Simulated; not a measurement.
## SiC/TaN: a contact from a semiconductor to a metal

Wanted: barrier heights, local density of states and T(E) for SiC/TaN. The semiconductor is SiC zinc blende(111), undoped, with its far face capped by hydrogen, and the metal is TaN rock salt(111), in direct contact. After relaxation the nearest pair at the metal is Ta–Si at 3.00 Å, at a slant. The common net has a side of 3.097 Å, which strains the semiconductor by +0.0 % and the metal by -0.9 %, against typed lattice constants near PBE's. The first steps treat the bulk crystals alone.

Program: an electronic-structure code. Level of theory: PBE DFT, plane waves, PAW files, in the first sound run; inputs show where later runs differ. Results are calculated unless marked as measured.

### Step 1. The starting structure

The structure is cubic, space group F-43m (No. 216). Conventional cell: a = 4.380 Å, b = 4.380 Å, c = 4.380 Å, α = 90.00°, β = 90.00°, γ = 90.00°. Si has 4 C at 1.90 Å nearest. Nearest to C lie 4 Si at 1.90 Å. Farther neighbours are not listed.

Structure file:

```cif
data_structure
_symmetry_space_group_name_H-M 'P 1'
_symmetry_Int_Tables_number 1
_cell_length_a 3.0970
_cell_length_b 3.0970
_cell_length_c 7.5866
_cell_angle_alpha 90.000
_cell_angle_beta 90.000
_cell_angle_gamma 120.000
_cell_volume 63.02
loop_
_atom_site_label
_atom_site_type_symbol
_atom_site_fract_x
_atom_site_fract_y
_atom_site_fract_z
_atom_site_occupancy
Si1 Si 0.00000 0.00000 0.00000 1
C2 C 0.00000 0.00000 0.25000 1
Si3 Si 0.33333 0.66667 0.33333 1
C4 C 0.33333 0.66667 0.58333 1
Si5 Si 0.66667 0.33333 0.66667 1
C6 C 0.66667 0.33333 0.91667 1
```

### Step 2. The strained electrode, electrode SiC zinc blende(111)

The electrode is held to the junction's net and relaxed along the normal; its spacing is used for the ideal lead layers.

File input.yaml:

```yaml
crystal:
  lattice:
    - [3.097, 0.0, 0.0]
    - [-1.5485, 2.6820806755, 0.0]
    - [0.0, 0.0, 7.5866014998]
  atoms:
    - { symbol: Si, position: [0.0, 0.0, 0.0] }
    - { symbol: C, position: [0.0, 0.0, 0.25] }
    - { symbol: Si, position: [0.3333333333, 0.6666666667, 0.3333333333] }
    - { symbol: C, position: [0.3333333333, 0.6666666667, 0.5833333333] }
    - { symbol: Si, position: [0.6666666667, 0.3333333333, 0.6666666667] }
    - { symbol: C, position: [0.6666666667, 0.3333333333, 0.9166666667] }
kpoints:
  mp_grid: { grid: [12, 12, 4] }
scf:
  occupations: { method: fermi_dirac, width: 0.1 }
  max_iter: 150
hamiltonian:
  xc: pbe
relax:
  f_tol: 0.01
  max_steps: 40
  cell: { fix: [a, b, angles] }
```

The run is started by

```
dft run input.yaml --threads 4 --pin off --max-ram 12288MiB --backend cpu --events-out ev --progress --plain --runs-dir out
```

Numbers of over 12 decimals in the logs are rounded to 6 here.

Output:

```text
Engine: dft, aarch64-unknown-linux-gnu
Pseudopotentials: kind: paw
Pseudopotential: Si, paw, valence charge 4, recommended cutoff 420 eV (normal), Si.paw
Pseudopotential: C, paw, valence charge 4, recommended cutoff 420 eV (normal), C.paw
Functional definition: PBE
  parameter kappa = 0.804
  parameter beta = 0.066725
  exchange = pbe_x(kappa = kappa, mu = beta*pi^2/3)
  correlation = pbe_c(beta = beta)
Crystal: 6 atoms, lattice volume = 63.017 Å³
Basis set: ecut = 420 eV, 1225 PW (Γ), exchange–correlation on 48×48×108 points (8 copies of the dense FFT grid, shifted against one another)
Bands: 18, of which v1, the nominal top of the filled ones, is band 12 counted from 1 (11 counted from 0)
Symmetry: 18 space group operations
Space group: R3m (ITA 160), of the structure as read, at distance tolerance 4.0e-5 Å
k-points: 69 of 576 (time reversal used)
Non-local potential: Si, projectors of the file, l = 0: 2, l = 1: 2, l = 2: 2
Non-local potential: C, projectors of the file, l = 0: 2, l = 1: 2, l = 2: 1
PAW form: soft (Blöchl's): semilocal exchange-correlation on the pseudo side does not see the compensation charge
PAW one-centre angular grid: Si, 110 points (default); XC on 64 Gauss nodes
PAW one-centre angular grid: C, 110 points (default); XC on 64 Gauss nodes
Initial density: superposition of atomic densities (neutral atoms: chi_scale 0, normalization atom), corrected by the library's trained network
Initial wavefunctions: pseudopotential atomic-orbital guess
Functional: x = pbe(κ = 0.804, μ = 0.219515), c = pbe(β = 0.066725)
SCF iter   1: F=—  HF=-2661.480583 eV  |F-HF|=—  |Δ(HF+E_count)|=         —  Δρ=2.38e-3  dr2=3.80e-3  ethr=1.77e-3  ⟨swp⟩=5.7  Hψ=7146  notcnv=0
preconditioner: auto → none  [insulator: Δε(μ)=1.348 eV  Ē_g=11.854 eV  σ=0.100 eV  W_gap=1.00  n_scr=4 (ndim 8)  ℏωp=22.9 eV  f_vac=0.000  D(μ)=0.00/eV (n_scr^D=0)  ε∞_Penn≈4.7]
SCF iter   2: F=—  HF=-2661.480514 eV  |F-HF|=—  |Δ(HF+E_count)|=   6.86e-5  Δρ=5.54e-4  dr2=5.85e-5  ethr=1.58e-5  ⟨swp⟩=2.3  Hψ=2590  notcnv=0
SCF iter   3: F=—  HF=-2661.480679 eV  |F-HF|=—  |Δ(HF+E_count)|=   1.65e-4  Δρ=2.58e-4  dr2=1.20e-5  ethr=2.44e-7  ⟨swp⟩=2.8  Hψ=1980  notcnv=0
iter 4 did not close the SCF: its close was put off for the readings that it lacked (scf_convergence_deferred on its scf_iter line)
SCF iter   4: F=-2661.480725 eV  HF=-2661.480725 eV  |F-HF|=1.88e-7  |Δ(HF+E_count)|=   4.61e-5  Δρ=1.36e-5  dr2=5.17e-8  ethr=5.01e-8  ⟨swp⟩=2.0  Hψ=1946  notcnv=0
iter 5 did not close the SCF: its close was put off for the readings that it lacked (scf_convergence_deferred on its scf_iter line)
SCF iter   5: F=-2661.480725 eV  HF=-2661.480725 eV  |F-HF|=7.41e-10  |Δ(HF+E_count)|=   2.12e-7  Δρ=1.49e-6  dr2=9.24e-10  ethr=2.16e-10  ⟨swp⟩=2.0  Hψ=1968  notcnv=0
SCF iter   6: F=-2661.480725 eV  HF=-2661.480725 eV  |F-HF|=3.09e-11  |Δ(HF+E_count)|=  8.72e-10  Δρ=2.40e-7  dr2=2.16e-11  ethr=3.85e-12  ⟨swp⟩=1.4  Hψ=3467  notcnv=0
SCF 1 converged in 6 iterations: F = -2661.480725 eV  dr2 = 2.16e-11
  greatest PAW one-centre occupation: 0.643 electrons in one spin orbital (limit 2), on the C atom at site 5 (counted from 0), in its partial waves of l = 0
relax step   1: F+E_penalty+E_count = -2661.48072521 eV  Δ(F+E_penalty+E_count) = +0.000e0 eV  max|allowed force component| = 6.019e-4 eV/Å  Δτ_max = 0.0000 Å  P = -0.028 GPa  Ω = 63.017 Å³  fix = [a, b, alpha, beta, gamma]  reactions: a -0.015, b -0.015 GPa  (6 SCF iters, dr2 threshold 1.00e-7 eV, accepted)
Crystal: 6 atoms, lattice volume = 63.013 Å³
Initial density: handed on by an earlier stage of this run
Initial wavefunctions: those handed on with the density
iter 1 solved again at ethr=1.37e-9 eV; its pass at ethr=3.10e-3 eV (dr2=3.29e-7 eV) is discarded
SCF iter   1: F=—  HF=-2661.480711 eV  |F-HF|=—  |Δ(HF+E_count)|=         —  Δρ=2.20e-5  dr2=3.34e-7  ethr=1.37e-9  ⟨swp⟩=2.7  Hψ=6870  notcnv=0
preconditioner: auto → none  [insulator: Δε(μ)=1.373 eV  Ē_g=11.864 eV  σ=0.100 eV  W_gap=1.00  n_scr=4 (ndim 8)  ℏωp=22.9 eV  f_vac=0.000  D(μ)=0.00/eV (n_scr^D=0)  ε∞_Penn≈4.7]
SCF iter   2: F=—  HF=-2661.480735 eV  |F-HF|=—  |Δ(HF+E_count)|=   2.39e-5  Δρ=5.92e-6  dr2=1.72e-8  ethr=1.37e-9  ⟨swp⟩=2.0  Hψ=2070  notcnv=0
iter 3 did not close the SCF: its close was put off for the readings that it lacked (scf_convergence_deferred on its scf_iter line)
SCF iter   3: F=-2661.480735 eV  HF=-2661.480735 eV  |F-HF|=8.64e-11  |Δ(HF+E_count)|=   4.45e-9  Δρ=1.91e-6  dr2=1.30e-9  ethr=7.19e-11  ⟨swp⟩=2.1  Hψ=2054  notcnv=0
iter 4 did not close the SCF: its close was put off for the readings that it lacked (scf_convergence_deferred on its scf_iter line)
SCF iter   4: F=-2661.480735 eV  HF=-2661.480735 eV  |F-HF|=1.64e-11  |Δ(HF+E_count)|=  2.50e-11  Δρ=3.09e-7  dr2=2.37e-11  ethr=5.40e-12  ⟨swp⟩=2.0  Hψ=2072  notcnv=0
iter 5 did not close the SCF: its close was put off for the readings that it lacked (scf_convergence_deferred on its scf_iter line)
SCF iter   5: F=-2661.480735 eV  HF=-2661.480735 eV  |F-HF|=9.09e-13  |Δ(HF+E_count)|=  1.86e-11  Δρ=2.91e-8  dr2=3.26e-13  ethr=1.00e-12  ⟨swp⟩=1.0  Hψ=1242  notcnv=0
iter 6 did not close the SCF: its close was put off for the readings that it lacked (scf_convergence_deferred on its scf_iter line)
SCF iter   6: F=-2661.480735 eV  HF=-2661.480735 eV  |F-HF|=4.55e-13  |Δ(HF+E_count)|=  4.55e-13  Δρ=5.73e-9  dr2=1.10e-14  ethr=1.00e-12  ⟨swp⟩=1.0  Hψ=1242  notcnv=0
SCF iter   7: F=-2661.480735 eV  HF=-2661.480735 eV  |F-HF|=0.00e0  |Δ(HF+E_count)|=  1.36e-12  Δρ=1.24e-9  dr2=7.56e-16  ethr=1.00e-12  ⟨swp⟩=1.0  Hψ=2760  notcnv=0
SCF 2 converged in 7 iterations: F = -2661.480735 eV  dr2 = 7.56e-16
relax step   2: F+E_penalty+E_count = -2661.48073472 eV  Δ(F+E_penalty+E_count) = -9.504e-6 eV  max|allowed force component| = 1.022e-3 eV/Å  Δτ_max = 0.0000 Å  P = -0.011 GPa  Ω = 63.013 Å³  energy of the carried Pulay correction = +8.637e-6 eV  fix = [a, b, alpha, beta, gamma]  reactions: a -0.010, b -0.010 GPa  (7 SCF iters, dr2 threshold 7.10e-9 eV, accepted)
Initial wavefunctions: pseudopotential atomic-orbital guess (no wavefunctions were taken with the density)
iter 1 solved again at ethr=7.88e-8 eV; its pass at ethr=3.10e-3 eV (dr2=1.89e-5 eV) is discarded
SCF iter   1: F=—  HF=-2661.480711 eV  |F-HF|=—  |Δ(HF+E_count)|=         —  Δρ=4.10e-6  dr2=4.73e-9  ethr=7.88e-8  ⟨swp⟩=3.0  Hψ=10492  notcnv=0
eigensolver tolerance schedule: the retry pair's looser diagonalisation over-reported the residual by 3996.91 of it (diagonalisation noise at 0.11 of the residual, at the tolerance the schedule requests for it); recorded, not acted on — ethr = c·dr2/N_el stays at c = 1.0e-1
SCF iter   2: F=—  HF=-2661.480735 eV  |F-HF|=—  |Δ(HF+E_count)|=   2.40e-5  Δρ=2.24e-6  dr2=1.79e-9  ethr=1.97e-11  ⟨swp⟩=3.0  Hψ=2815  notcnv=0
SCF iter   3: F=—  HF=-2661.480735 eV  |F-HF|=—  |Δ(HF+E_count)|=  2.13e-10  Δρ=1.44e-6  dr2=6.54e-10  ethr=7.44e-12  ⟨swp⟩=1.0  Hψ=1242  notcnv=0
SCF iter   4: F=—  HF=-2661.480735 eV  |F-HF|=—  |Δ(HF+E_count)|=  4.27e-11  Δρ=9.20e-7  dr2=2.44e-10  ethr=2.73e-12  ⟨swp⟩=1.0  Hψ=1242  notcnv=0
SCF iter   5: F=—  HF=-2661.480735 eV  |F-HF|=—  |Δ(HF+E_count)|=  1.82e-12  Δρ=7.00e-7  dr2=1.37e-10  ethr=1.02e-12  ⟨swp⟩=1.0  Hψ=1242  notcnv=0
SCF iter   6: F=—  HF=-2661.480735 eV  |F-HF|=—  |Δ(HF+E_count)|=  9.09e-13  Δρ=5.39e-7  dr2=8.16e-11  ethr=1.00e-12  ⟨swp⟩=1.0  Hψ=1242  notcnv=0
iter 7 did not close the SCF: its close was put off for the readings that it lacked (scf_convergence_deferred on its scf_iter line)
SCF iter   7: F=-2661.480735 eV  HF=-2661.480735 eV  |F-HF|=1.82e-12  |Δ(HF+E_count)|=  9.09e-13  Δρ=2.86e-7  dr2=2.31e-11  ethr=1.00e-12  ⟨swp⟩=1.0  Hψ=1242  notcnv=0
iter 8 did not close the SCF: its close was put off for the readings that it lacked (scf_convergence_deferred on its scf_iter line)
SCF iter   8: F=-2661.480735 eV  HF=-2661.480735 eV  |F-HF|=4.55e-13  |Δ(HF+E_count)|=  9.09e-13  Δρ=1.04e-7  dr2=3.04e-12  ethr=1.00e-12  ⟨swp⟩=1.0  Hψ=1242  notcnv=0
iter 9 did not close the SCF: its close was put off for the readings that it lacked (scf_convergence_deferred on its scf_iter line)
SCF iter   9: F=-2661.480735 eV  HF=-2661.480735 eV  |F-HF|=4.55e-13  |Δ(HF+E_count)|=  9.09e-13  Δρ=3.64e-8  dr2=3.63e-13  ethr=1.00e-12  ⟨swp⟩=1.0  Hψ=1242  notcnv=0
iter 10 did not close the SCF: its close was put off for the readings that it lacked (scf_convergence_deferred on its scf_iter line)
SCF iter  10: F=-2661.480735 eV  HF=-2661.480735 eV  |F-HF|=1.36e-12  |Δ(HF+E_count)|=  4.55e-13  Δρ=3.81e-10  dr2=8.67e-17  ethr=1.00e-12  ⟨swp⟩=1.0  Hψ=1242  notcnv=0
SCF iter  11: F=-2661.480735 eV  HF=-2661.480735 eV  |F-HF|=9.09e-13  |Δ(HF+E_count)|=  9.09e-13  Δρ=4.02e-10  dr2=8.26e-17  ethr=1.00e-12  ⟨swp⟩=1.0  Hψ=2766  notcnv=0
SCF 3 converged in 11 iterations: F = -2661.480735 eV  dr2 = 8.26e-17
relax step   3: F+E_penalty+E_count = -2661.48073472 eV  Δ(F+E_penalty+E_count) = +2.274e-12 eV  max|allowed force component| = 1.022e-3 eV/Å  Δτ_max = 0.0000 Å  P = -0.012 GPa  Ω = 63.013 Å³  fix = [a, b, alpha, beta, gamma]  reactions: a -0.011, b -0.011 GPa  stress off target by 1.37e-2 GPa on what of the cell is left free  SCF on the basis re-selected at this cell (its energy is not comparable with the rows above)  (11 SCF iters)
basis re-selected at this cell: Δ(F+E_penalty+E_count) = +2.274e-12 eV, ΔP = -0.000 GPa vs the last step (what re-selecting the basis moved, of the pressure what is left beyond the Pulay correction that the steps carried, after the strain that the cell walked since its last selection, with what the two solves' SCF thresholds leave and, on support functions, any second-order correction that the steps lacked; it is no  [...]
SCF converged after 11 iterations
Free energy (F): -2661.480735 eV
Harris-Foulkes:  -2661.480735 eV  (|F-HF|=9.09e-13)
Internal energy: -2661.480680 eV  (E = F + TS)
E sigma→0 (E₀):  -2661.480708 eV
Entropy (-TS):   -0.000054 eV (-0.009 meV/atom)
Fermi energy:    10.071551 eV
--- Per-component energies (eV) ---
  E_band       = 82.509951
  E_kinetic    = 404.742827
  E_local      = -315.956988  (includes V_loc(G=0)·N_el)
  E_nonlocal   = 154.990211
  E_hartree    = 96.611039
  E_xc         = -315.708293
  E_vxc        = -327.066085  (∫ρ·V_xc dr)
  E_paw        = -1836.062422  (= ΣΔE_a)
  E_vpaw       = -27.422126  (= ΣTr[D̂ρ^β])
  E_aug_tail   = 0.000034  (compensation charges beyond the density's cutoff)
  E_ewald      = -850.097088
  E_smearing   = -0.000054  (= −TS)
  E_closure    = 0.000000  (closes the sum)
  Σ components = -2661.480735   (vs F -2661.480735, Δ=0.00e0)
--- Forces (eV/Å), atoms counted from 1 ---
  atom   1  Si    -0.00000000     0.00000000     0.00102225
  atom   2  C      0.00000000    -0.00000000    -0.00102214
  atom   3  Si    -0.00000000     0.00000000     0.00102225
  atom   4  C      0.00000000    -0.00000000    -0.00102214
  atom   5  Si    -0.00000000     0.00000000     0.00102225
  atom   6  C      0.00000000    -0.00000000    -0.00102214
  max |Σ_I F_I| component: 3.54e-7 eV/Å
--- Stress (GPa, compression-positive) ---
       -0.010601       0.000000      -0.000000
        0.000000      -0.010601      -0.000000
       -0.000000      -0.000000      -0.013740
  P = ⅓ Tr σ = -0.0116 GPa (-0.116 kbar)
--- Relaxed structure (2 steps of the walk, 2 accepted, 1 SCFs on fresh bases) ---
  F+E_penalty+E_count = -2661.48073472 eV   max|allowed force component| = 1.022e-3 eV/Å   (the final SCF, on the basis selected at the relaxed cell)
  cell:  # Å, volume = 63.0125 Å³
    - [3.097000, 0, 0]
    - [-1.548500, 2.682081, 0]
    - [0, 0, 7.586017]
  atoms:
    - { symbol: Si, position: [0, 0, -3.873759538431512e-6] }
    - { symbol: C, position: [0, 0, 0.250004] }
    - { symbol: Si, position: [0.333333, 0.666667, 0.333329] }
    - { symbol: C, position: [0.333333, 0.666667, 0.583337] }
    - { symbol: Si, position: [0.666667, 0.333333, 0.666663] }
    - { symbol: C, position: [0.666667, 0.333333, 0.916671] }
```

Run time: 6.6 s. Hardware: 4 threads of Arm Neoverse V1, shared host; peak memory 0.43 GiB; 25 s of CPU time.

Little changed from the start: no atom moved by 0.005 Å and no cell edge by 0.1 %.

This step gave:

```
free energy  : -2661.4807 eV
Fermi energy : 10.07 eV
pressure     : -0.01165 GPa
```

(Part 1 of 5 ends here.)

[Logs are printed without paths, hosts, clocks, repeated set-up lines and the standing remarks that a program may print on its own settings, such as how far it seeks lower states.]

[Hosts, paths, dates, database ids (printed as entryN), source tags and the programs' standing remarks are cut or masked in the printed files.]
